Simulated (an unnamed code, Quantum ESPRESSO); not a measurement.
# Hf(0001), 6 layers: vacuum level and surface dipole, part 3 of 6

Wanted: work functions and the surface dipole of Hf(0001), 6 layers at several levels, with their cost.

Quantum ESPRESSO 7.5; plane-wave DFT, PBE, GBRV ultrasoft pseudopotentials; geometry and cross-check by the unnamed code with PAW datasets.

So far. Step 4 (Potential by pp.x): A straight line through the vacuum has a slope of 2 meV/Å; the tail of the density may enter that fit. Step 5 (Macroscopic average): Where the running mean is not flat inside, average.x's window, rounded to the grid, doesn't match the spacings there.

## (6) Valence density

plot_num = 0 writes the valence density.

rho.in reads:

```
&inputpp
  prefix = 'scf'
  outdir = './out'
  filplot = 'rho.dat'
  plot_num = 0
/
```

Run with:

```sh
OMP_NUM_THREADS=1 mpirun -n 4 pp.x -in rho.in > rho.out
```

What it wrote:

```text
[banner, memory and clock lines left out]
Program POST-PROC v.7.5 starts

          URL

     ./out/scf.save/

     IMPORTANT: XC functional enforced from input :
     Exchange-correlation= PBE
                           (   1   4   3   4   0   0   0)
     Any further DFT definition will be discarded
     Please, verify this is what you really want

     Check: negative core charge=   -0.000017

     negative rho (up, down):  6.632E-01 0.000E+00

     Calling punch_plot, plot_num =   0
     Writing data to file  rho.dat
     Message from routine chdens:
     namelist plot not found or invalid, exiting
```

This step gave:

* electrons by integration: 72.00 e

The valence density, planar mean oscillates, so the rows of the table below give means over windows of 1 Å about each position, cut where the curve ends. Its maxima inside the range that stand out by 2 % of the span (Å: e/Å³): 7.9: 0.920, 8.3: 0.932, 10.3: 0.931, 10.7: 0.920, 12.9: 0.930, 13.3: 0.931, 15.3: 0.931, 15.8: 0.930, 17.9: 0.920, 18.4: 0.931, 20.4: 0.932, 20.8: 0.920. Its minima: 8.0: 0.886, 9.3: 0.219, 10.5: 0.882, 11.8: 0.173, 13.1: 0.884, 14.4: 0.186, 15.6: 0.884, 16.9: 0.173, 18.2: 0.882, 19.3: 0.219, 20.6: 0.886.

Mean over planes. Table of valence density, planar mean by z; means over each step:

z (Å), valence density, planar mean (e/Å³) and a bar:
```
        3      0.000 
        4      0.000 
        5      0.003 
        6      0.020 #
        7      0.176 ######
        8      0.858 ##############################
        9      0.350 ############
       10      0.666 #######################
       11      0.586 ####################
       12      0.250 #########
       13      0.861 ##############################
       14      0.322 ###########
       15      0.561 ####################
       16      0.684 ########################
       17      0.214 #######
       18      0.806 ############################
       19      0.433 ###############
       20      0.580 ####################
       21      0.666 #######################
       22      0.071 ##
       23      0.010 
       24      0.001 
       25      0.000 
       26      0.000
```

Valence density in the ca plane at fractional y = 0.000, with atoms of Hf within 0.2 Å of it. It is the smooth field of the valence electrons, not physical close to the nuclei.

Ten even steps from '0' (-2.0 e/Å³) to '9' (4.0 e/Å³), each cell a mean:
```
47979533333333479795333333334888943333333333
34675433333333346754333333333467533333333333
33343333334333333433333343333344333333333333
33333333344433333333333444333333333333333333
33333333344433333333333444333333333333333333
34454333333333344543333333333445433333333333
46997433333333358984333333334699743333333333
48519533333333487096333333334941953333333333
```
Columns run along c (16.0 Å, from fractional 0.33 to 0.89 of the cell), rows up along a (3.2 Å). Atoms in or near the plane, at fractional coordinates: Hf at (0.36, 0.00), Hf at (0.54, 0.00), Hf at (0.72, 0.00).

The density integrates to 72.000 electrons, as the 72 of the input ask.

## (7) Projected density of states

Projections on atomic orbitals tell which layers and orbitals hold the states near the zero of energy.

pdos.in reads:

```
&projwfc
  prefix = 'scf'
  outdir = './out'
  filpdos = 'pdos'
  Emin = -2.18
  Emax = 9.82
  DeltaE = 0.1
  ngauss = 0
  degauss = 0.01
/
```

Run with:

```sh
OMP_NUM_THREADS=1 mpirun -n 4 projwfc.x -in pdos.in > pdos.out
```

What it wrote:

```text
[banner, memory and clock lines left out]
Program PROJWFC v.7.5 starts

          URL

     ./out/scf.save/

     IMPORTANT: XC functional enforced from input :
     Exchange-correlation= PBE
                           (   1   4   3   4   0   0   0)
     Any further DFT definition will be discarded
     Please, verify this is what you really want

     Check: negative core charge=   -0.000017

     negative rho (up, down):  6.632E-01 0.000E+00

     Gaussian broadening (read from input): ngauss,degauss=   0    0.010000

     Calling projwave ....
     one sub-group per band group will be used

     linear algebra parallelized on   4 procs

  Problem Sizes
  natomwfc =           78
  nx       =           39
  nbnd     =           43
  nkstot   =           19
  npwx     =         1834
  nkb      =          156

     Atomic states used for projection
     (read from pseudopotential files):

     state #   1: atom   1 (Hf ), wfc  1 (l=0 m= 1)
     state #   2: atom   1 (Hf ), wfc  2 (l=1 m= 1)
     state #   3: atom   1 (Hf ), wfc  2 (l=1 m= 2)
     state #   4: atom   1 (Hf ), wfc  2 (l=1 m= 3)
     state #   5: atom   1 (Hf ), wfc  3 (l=0 m= 1)
     state #   6: atom   1 (Hf ), wfc  4 (l=1 m= 1)
     state #   7: atom   1 (Hf ), wfc  4 (l=1 m= 2)
     state #   8: atom   1 (Hf ), wfc  4 (l=1 m= 3)
     state #   9: atom   1 (Hf ), wfc  5 (l=2 m= 1)
     state #  10: atom   1 (Hf ), wfc  5 (l=2 m= 2)
     state #  11: atom   1 (Hf ), wfc  5 (l=2 m= 3)
     state #  12: atom   1 (Hf ), wfc  5 (l=2 m= 4)
     state #  13: atom   1 (Hf ), wfc  5 (l=2 m= 5)
     state #  14: atom   2 (Hf ), wfc  1 (l=0 m= 1)
     state #  15: atom   2 (Hf ), wfc  2 (l=1 m= 1)
     state #  16: atom   2 (Hf ), wfc  2 (l=1 m= 2)
     state #  17: atom   2 (Hf ), wfc  2 (l=1 m= 3)
     state #  18: atom   2 (Hf ), wfc  3 (l=0 m= 1)
     state #  19: atom   2 (Hf ), wfc  4 (l=1 m= 1)
     state #  20: atom   2 (Hf ), wfc  4 (l=1 m= 2)
     state #  21: atom   2 (Hf ), wfc  4 (l=1 m= 3)
     state #  22: atom   2 (Hf ), wfc  5 (l=2 m= 1)
     state #  23: atom   2 (Hf ), wfc  5 (l=2 m= 2)
     state #  24: atom   2 (Hf ), wfc  5 (l=2 m= 3)
     state #  25: atom   2 (Hf ), wfc  5 (l=2 m= 4)
     state #  26: atom   2 (Hf ), wfc  5 (l=2 m= 5)
     state #  27: atom   3 (Hf ), wfc  1 (l=0 m= 1)
     state #  28: atom   3 (Hf ), wfc  2 (l=1 m= 1)
     state #  29: atom   3 (Hf ), wfc  2 (l=1 m= 2)
     state #  30: atom   3 (Hf ), wfc  2 (l=1 m= 3)
     state #  31: atom   3 (Hf ), wfc  3 (l=0 m= 1)
     state #  32: atom   3 (Hf ), wfc  4 (l=1 m= 1)
     state #  33: atom   3 (Hf ), wfc  4 (l=1 m= 2)
     state #  34: atom   3 (Hf ), wfc  4 (l=1 m= 3)
     state #  35: atom   3 (Hf ), wfc  5 (l=2 m= 1)
     state #  36: atom   3 (Hf ), wfc  5 (l=2 m= 2)
     state #  37: atom   3 (Hf ), wfc  5 (l=2 m= 3)
     state #  38: atom   3 (Hf ), wfc  5 (l=2 m= 4)
     state #  39: atom   3 (Hf ), wfc  5 (l=2 m= 5)
     state #  40: atom   4 (Hf ), wfc  1 (l=0 m= 1)
     state #  41: atom   4 (Hf ), wfc  2 (l=1 m= 1)
     state #  42: atom   4 (Hf ), wfc  2 (l=1 m= 2)
     state #  43: atom   4 (Hf ), wfc  2 (l=1 m= 3)
     state #  44: atom   4 (Hf ), wfc  3 (l=0 m= 1)
     state #  45: atom   4 (Hf ), wfc  4 (l=1 m= 1)
     state #  46: atom   4 (Hf ), wfc  4 (l=1 m= 2)
     state #  47: atom   4 (Hf ), wfc  4 (l=1 m= 3)
     state #  48: atom   4 (Hf ), wfc  5 (l=2 m= 1)
     state #  49: atom   4 (Hf ), wfc  5 (l=2 m= 2)
     state #  50: atom   4 (Hf ), wfc  5 (l=2 m= 3)
     state #  51: atom   4 (Hf ), wfc  5 (l=2 m= 4)
     state #  52: atom   4 (Hf ), wfc  5 (l=2 m= 5)
     state #  53: atom   5 (Hf ), wfc  1 (l=0 m= 1)
     state #  54: atom   5 (Hf ), wfc  2 (l=1 m= 1)
     state #  55: atom   5 (Hf ), wfc  2 (l=1 m= 2)
     state #  56: atom   5 (Hf ), wfc  2 (l=1 m= 3)
     state #  57: atom   5 (Hf ), wfc  3 (l=0 m= 1)
     state #  58: atom   5 (Hf ), wfc  4 (l=1 m= 1)
     state #  59: atom   5 (Hf ), wfc  4 (l=1 m= 2)
     state #  60: atom   5 (Hf ), wfc  4 (l=1 m= 3)
     state #  61: atom   5 (Hf ), wfc  5 (l=2 m= 1)
     state #  62: atom   5 (Hf ), wfc  5 (l=2 m= 2)
     state #  63: atom   5 (Hf ), wfc  5 (l=2 m= 3)
     state #  64: atom   5 (Hf ), wfc  5 (l=2 m= 4)
     state #  65: atom   5 (Hf ), wfc  5 (l=2 m= 5)
     state #  66: atom   6 (Hf ), wfc  1 (l=0 m= 1)
     state #  67: atom   6 (Hf ), wfc  2 (l=1 m= 1)
     state #  68: atom   6 (Hf ), wfc  2 (l=1 m= 2)
     state #  69: atom   6 (Hf ), wfc  2 (l=1 m= 3)
     state #  70: atom   6 (Hf ), wfc  3 (l=0 m= 1)
     state #  71: atom   6 (Hf ), wfc  4 (l=1 m= 1)
     state #  72: atom   6 (Hf ), wfc  4 (l=1 m= 2)
     state #  73: atom   6 (Hf ), wfc  4 (l=1 m= 3)
     state #  74: atom   6 (Hf ), wfc  5 (l=2 m= 1)
     state #  75: atom   6 (Hf ), wfc  5 (l=2 m= 2)
     state #  76: atom   6 (Hf ), wfc  5 (l=2 m= 3)
     state #  77: atom   6 (Hf ), wfc  5 (l=2 m= 4)
     state #  78: atom   6 (Hf ), wfc  5 (l=2 m= 5)

[... projections of each state ...]
Lowdin Charges:

     Atom #   1: total charge =  11.9452, s =  2.6142,
     Atom #   1: total charge =  11.9452, p =  6.9583, pz=  2.3174, px=  2.3204, py=  2.3204,
     Atom #   1: total charge =  11.9452, d =  2.3727, dz2=  0.4420, dxz=  0.4483, dyz=  0.4483, dx2-y2=  0.5170, dxy=  0.5170,
     Atom #   2: total charge =  12.0097, s =  2.5079,
     Atom #   2: total charge =  12.0097, p =  7.0902, pz=  2.3444, px=  2.3729, py=  2.3729,
     Atom #   2: total charge =  12.0097, d =  2.4116, dz2=  0.5341, dxz=  0.4466, dyz=  0.4466, dx2-y2=  0.4921, dxy=  0.4921,
     Atom #   3: total charge =  11.9791, s =  2.5227,
     Atom #   3: total charge =  11.9791, p =  7.0820, pz=  2.3394, px=  2.3713, py=  2.3713,
     Atom #   3: total charge =  11.9791, d =  2.3744, dz2=  0.5237, dxz=  0.4129, dyz=  0.4129, dx2-y2=  0.5125, dxy=  0.5125,
     Atom #   4: total charge =  11.9791, s =  2.5227,
     Atom #   4: total charge =  11.9791, p =  7.0820, pz=  2.3394, px=  2.3713, py=  2.3713,
     Atom #   4: total charge =  11.9791, d =  2.3744, dz2=  0.5237, dxz=  0.4129, dyz=  0.4129, dx2-y2=  0.5125, dxy=  0.5125,
     Atom #   5: total charge =  12.0097, s =  2.5079,
     Atom #   5: total charge =  12.0097, p =  7.0902, pz=  2.3444, px=  2.3729, py=  2.3729,
     Atom #   5: total charge =  12.0097, d =  2.4116, dz2=  0.5341, dxz=  0.4466, dyz=  0.4466, dx2-y2=  0.4921, dxy=  0.4921,
     Atom #   6: total charge =  11.9452, s =  2.6142,
     Atom #   6: total charge =  11.9452, p =  6.9583, pz=  2.3174, px=  2.3204, py=  2.3204,
     Atom #   6: total charge =  11.9452, d =  2.3727, dz2=  0.4420, dxz=  0.4483, dyz=  0.4483, dx2-y2=  0.5170, dxy=  0.5170,
     Spilling Parameter:   0.0018
```

This step gave:

```
spilling of the projection : 0.0018
```

Projected DOS an atom over height of the atomic layer and energy from the Fermi level. Columns are the atomic layers from the bottom up.

Ten even steps from '0' (0.00 states/eV) to '9' (1.88 states/eV), each cell a mean:
```
868868
947749
934439
645546
788887
675576
233332
344443
443344
344443
233332
222222
111111
111111
001100
000000
000000
000000
000000
000000
000000
000000
```
Columns: height of the atomic layer (Å) from 8.07 to 20.6; rows upwards: energy from the Fermi level (eV) from -8.00 to 0.800.

The atomic orbitals miss 0.2 % of the occupied states; for empty states the projections can miss much more.

## (8) Ground state: open boundaries by the effective screening medium

Open boundaries by another road: assume_isolated = 'esm' with bc1, the slab centred on z = 0.

esm.in reads:

```
&control
  prefix = 'esm'
  outdir = './out'
  pseudo_dir = './pseudo'
  calculation = 'scf'
  tprnfor = .true.
/
&system
  ibrav = 0
  nat = 6
  ntyp = 1
  ecutwfc = 40
  ecutrho = 200
  occupations = 'smearing'
  smearing = 'mv'
  degauss = 0.02
  assume_isolated = 'esm'
  esm_bc = 'bc1'
/
&electrons
  conv_thr = 1e-07
  mixing_beta = 0.4
  electron_maxstep = 120
  mixing_mode = 'local-TF'
/
ATOMIC_SPECIES
  Hf  178.4900  hf_pbe_v1.uspp.F.UPF
CELL_PARAMETERS angstrom
  3.19999999999411 0.00000000000000 0.00000000000000
  1.59999999999705 2.77128129210510 0.00000000000000
  0.00000000000000 0.00000000000000 28.65600000000000
ATOMIC_POSITIONS crystal
  Hf  0.666666666667 0.666666666667 -0.218356909436
  Hf  0.000000000000 -0.000000000000 -0.135245871823
  Hf  0.666666666667 0.666666666667 -0.044165267762
  Hf  0.000000000000 0.000000000000 0.044165273838
  Hf  0.666666666667 0.666666666667 0.135245871134
  Hf  -0.000000000000 0.000000000000 0.218356909436
K_POINTS automatic
  12 12 1 0 0 0
```

Run with:

```sh
OMP_NUM_THREADS=1 mpirun -n 4 pw.x -nk 4 -in esm.in > esm.out
```

What it wrote:

```text
[banner, memory and clock lines left out]
Program PWSCF v.7.5 starts
[citation notice left out]

[...]
Message from routine setup:
[...]
bravais-lattice index     =            0
     lattice parameter (alat)  =       6.0471  a.u.
     unit-cell volume          =    1714.9156 (a.u.)^3
     number of atoms/cell      =            6
     number of atomic types    =            1
     number of electrons       =        72.00
     number of Kohn-Sham states=           43
     kinetic-energy cutoff     =      40.0000  Ry
     charge density cutoff     =     200.0000  Ry
     scf convergence threshold =      1.0E-07
     mixing beta               =       0.4000
     number of iterations used =            8  local-TF  mixing
     Exchange-correlation= SLA  PW   PBE  PBE
                           (   1   4   3   4   0   0   0)

     Effective Screening Medium Method
     Boundary Conditions: Vacuum-Slab-Vacuum
     total charge in unit cell        =   0.0000
     grid points for fit at edges     =        4

[...]
PseudoPot. # 1 for Hf read from file:
     ./pseudo/hf_pbe_v1.uspp.F.UPF
     Pseudo is Ultrasoft + core correction, Zval = 12.0
     Generated by new atomic code, or converted to UPF format
     Using radial grid of  921 points,  8 beta functions with:
                l(1) =   0
                l(2) =   0
                l(3) =   0
                l(4) =   1
                l(5) =   1
                l(6) =   2
                l(7) =   2
                l(8) =   3
     Q(r) pseudized with  6 coefficients,  rinner =    1.200   1.200   1.200
                                                       1.200   1.200   1.200
                                                       1.200

     atomic species   valence    mass     pseudopotential
     Hf               12.00   178.49000     Hf( 1.00)

     12 Sym. Ops., with inversion, found ( 6 have fractional translation)

[...]
number of k points=    19  Marzari-Vanderbilt smearing, width (Ry)=  0.0200
[...]
Dense  grid:    81957 G-vectors     FFT dimensions: (  27,  27, 243)

     Smooth grid:    58491 G-vectors     FFT dimensions: (  27,  27, 225)

     Check: negative core charge=   -0.000017

     Initial potential from superposition of free atoms

     starting charge      60.0000, renormalised to      72.0000

     negative rho (up, down):  7.552E-01 0.000E+00
     Starting wfcs are   78 randomized atomic wfcs

     Self-consistent Calculation

     iteration #  1     ecut=    40.00 Ry     beta= 0.40
     Davidson diagonalization with overlap
     ethr =  1.00E-02,  avg # of iterations =  3.8

     negative rho (up, down):  7.085E-01 0.000E+00

     total energy              =    -957.58950169 Ry
     estimated scf accuracy    <      16.75376293 Ry

     iteration #  2     ecut=    40.00 Ry     beta= 0.40
[...]
negative rho (up, down):  7.349E-01 0.000E+00

[...]
total energy              =    -951.08859720 Ry
     estimated scf accuracy    <      10.25486419 Ry

     iteration #  3     ecut=    40.00 Ry     beta= 0.40
[...]
negative rho (up, down):  7.319E-01 0.000E+00

[...]
total energy              =    -953.46829059 Ry
     estimated scf accuracy    <       4.16093871 Ry

     iteration #  4     ecut=    40.00 Ry     beta= 0.40
[...]
negative rho (up, down):  7.158E-01 0.000E+00

[...]
total energy              =    -953.96068863 Ry
     estimated scf accuracy    <       4.79249176 Ry

     iteration #  5     ecut=    40.00 Ry     beta= 0.40
[...]
negative rho (up, down):  7.090E-01 0.000E+00

[...]
total energy              =    -954.09804257 Ry
     estimated scf accuracy    <       2.21058300 Ry

     iteration #  6     ecut=    40.00 Ry     beta= 0.40
[...]
negative rho (up, down):  8.069E-01 0.000E+00

[...]
total energy              =    -954.17727756 Ry
     estimated scf accuracy    <       3.06746677 Ry

[...]
iteration # 43     ecut=    40.00 Ry     beta= 0.40
[...]
negative rho (up, down):  6.545E-01 0.000E+00

[...]
total energy              =    -953.64435381 Ry
     estimated scf accuracy    <       0.00000053 Ry

     iteration # 44     ecut=    40.00 Ry     beta= 0.40
[...]
c_bands:  3 eigenvalues not converged
     c_bands:  1 eigenvalues not converged
     c_bands:  4 eigenvalues not converged
     c_bands:  1 eigenvalues not converged
[...]
negative rho (up, down):  6.544E-01 0.000E+00

[...]
total energy              =    -953.64437106 Ry
     estimated scf accuracy    <       0.00000073 Ry

     iteration # 45     ecut=    40.00 Ry     beta= 0.40
[...]
negative rho (up, down):  6.544E-01 0.000E+00

[...]
total energy              =    -953.64438513 Ry
     estimated scf accuracy    <       0.00000026 Ry

     iteration # 46     ecut=    40.00 Ry     beta= 0.40
[...]
negative rho (up, down):  6.544E-01 0.000E+00

[...]
End of self-consistent calculation

          k = 0.0000 0.0000 0.0000 (  7213 PWs)   bands (ev):

   -66.5266 -66.5261 -66.3081 -66.2733 -66.1375 -66.1372 -35.4641 -35.4404
   -35.2625 -34.9385 -34.8674 -34.8674 -34.8669 -34.8669 -34.6799 -34.6799
   -34.6785 -34.6190 -34.6190 -34.5959 -34.5183 -34.5183 -34.5160 -34.5160
   -11.5340 -11.0152 -10.2188  -9.2439  -8.5302  -8.1677  -4.6526  -4.6301
    -4.1552  -4.0336  -3.6861  -3.3700  -3.3697  -3.3595  -3.3559  -3.2590
    -3.2583  -3.1850  -3.1822

          k = 0.0000 0.0962 0.0000 (  7249 PWs)   bands (ev):

   -66.5242 -66.5237 -66.3052 -66.2714 -66.1353 -66.1350 -35.4512 -35.4304
   -35.2566 -34.9596 -34.9125 -34.8948 -34.8772 -34.8767 -34.7130 -34.6974
   -34.6912 -34.6320 -34.6268 -34.5992 -34.5510 -34.5503 -34.5261 -34.5234
   -11.3281 -10.8137 -10.0230  -9.0500  -8.3255  -7.9588  -4.7562  -4.7322
    -4.3153  -4.1639  -3.9087  -3.6192  -3.6049  -3.4541  -3.2591  -3.2268
    -3.1897  -3.1681  -3.0925

[...]
the Fermi energy is    -4.4188 ev

!    total energy              =    -953.64438279 Ry
     estimated scf accuracy    <       0.00000005 Ry
     smearing contrib. (-TS)   =      -0.00192468 Ry
     internal energy E=F+TS    =    -953.64245811 Ry

     The total energy is F=E-TS. E is the sum of the following terms:
     one-electron contribution =   19341.57073170 Ry
     hartree contribution      =   -9695.79802880 Ry
     xc contribution           =    -454.14555546 Ry
     ewald contribution        =  -10145.26960555 Ry

     convergence has been achieved in  46 iterations

     negative rho (up, down):  6.544E-01 0.000E+00

     Forces acting on atoms (cartesian axes, Ry/au):

     atom    1 type  1   force =     0.00000000    0.00000000    0.00044370
     atom    2 type  1   force =     0.00000000    0.00000000   -0.00073396
     atom    3 type  1   force =     0.00000000    0.00000000    0.00542197
     atom    4 type  1   force =     0.00000000   -0.00000000   -0.00542197
     atom    5 type  1   force =    -0.00000000   -0.00000000    0.00073396
     atom    6 type  1   force =    -0.00000000   -0.00000000   -0.00044370

     Total force =     0.007763     Total SCF correction =     0.001129
     SCF correction compared to forces is large: reduce conv_thr to get better values

[...]
```

Read from the output:

| Quantity | Value |
| --- | --- |
| free energy | -12974.9928 eV |
| Fermi energy | -4.419 eV |
| vacuum line at the lower end of the cell, over the Fermi level | 4.419 eV |
| vacuum line at the upper end of the cell, over the Fermi level | 4.419 eV |

The potential energy, planar mean oscillates, so the rows of the table below give means over windows of 2.54 Å about each position, cut where the curve ends. Its maxima inside the range that stand out by 2 % of the span (Å: eV): -5.1: -1.41, -2.6: -0.254, -1.3: -7.10, 0.0: -0.715, 1.3: -7.10, 2.6: -0.254, 5.1: -1.41. Its minima: -6.6: -7.81, -3.5: -7.46, -1.5: -7.41, -0.9: -7.41, 0.9: -7.41, 1.5: -7.41, 3.5: -7.46, 6.6: -7.81.

Electrostatic potential energy of an electron; zero at the Fermi level. Potential energy, planar mean against z; means over each step:

```
 z (Å)  potential energy, planar mean (eV)
-13.00                                4.42
-10.46                                4.39
 -7.92                               0.838
 -5.38                               -5.38
 -2.84                               -4.59
 -0.30                               -4.89
  2.24                               -4.59
  4.78                               -5.32
  7.32                               -1.91
  9.86                                4.34
 12.40                                4.42
```

The vacuum levels are read from the outermost 0.7 Å of the cell on either side.

The run needed 46 iterations to bring the estimated error under 1e-07 Ry; the largest force on any atom, held or free, is 0.14 eV/Å.

The upper level is 4.419 eV against 4.417 eV from the periodic run.

(Part 3 of 6 ends here.)

[Logs are printed without paths, hosts, clocks, repeated set-up lines and the standing remarks that a program may print on its own settings, such as how far it seeks lower states.]

[Hosts, paths, dates, database ids (printed as entryN), source tags and the programs' standing remarks are cut or masked in the printed files.]

[Maps of the electrostatic potential energy from the unnamed code leave out the sawtooth potential of an applied field or a dipole correction, so their vacuum need not be flat; planar profiles and work functions include it.]
